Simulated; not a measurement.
Rows from a G0W0 calculation on MoS2 (2H monolayer) (G0W0 on PBEsol, plane waves, PAW; 9×9×1 mesh, 199 empty bands, screening to 50 eV), in eV. Spin-orbit coupling is left out.

```tsv
row	Σx	Σc	Vxc	Z
A	-14.91	-3.99	-19.94	0.72
B	-13.49	-3.49	-17.90	0.74
C	-16.16	-3.44	-20.68	0.73
D	-19.73	1.51	-18.41	0.72
E	-19.23	0.65	-18.87	0.73
F	-12.52	-4.14	-17.68	0.73
```

**Question.** Which rows are filled states and which are empty ones, and how can one tell?

Filled: D and E. Empty: A, B, C and F. The sign of Σc tells: for a filled state bare exchange, which holds its interaction with itself, lies below Vxc (Σx − Vxc is -0.4 eV or lower here) and screening gives part back as a positive Σc. For an empty state Σx lies above Vxc (+4.4 eV or more) and the Coulomb hole leaves Σc negative.

The run (G0W0, PBEsol, MoS2, 3 atoms, k-mesh 9×9×1, cutoff 420 eV, 199 empty bands, screening cutoff 50 eV, contour deformation) took 25 s on 1 × NVIDIA H100 80GB HBM3 (shared by up to 6 runs) with 3 threads of AMD EPYC 7R13 (Zen 3), shared host.

[Paths, hosts, dates, memory and timing lines, banners, echoed tables and standing remarks are left out of the program output.]

[Logs are printed without paths, hosts, clocks, repeated set-up lines and the standing remarks that a program may print on its own settings, such as how far it seeks lower states.]

[Runs of the session that timed out or met a known fault of the program may be left out.]

[Cells called generated may have been cut or substituted from an entry of the Crystallography Open Database or the Materials Project.]

[Hosts, paths, dates, database ids (printed as entryN), source tags and the programs' standing remarks are cut or masked in the printed files.]
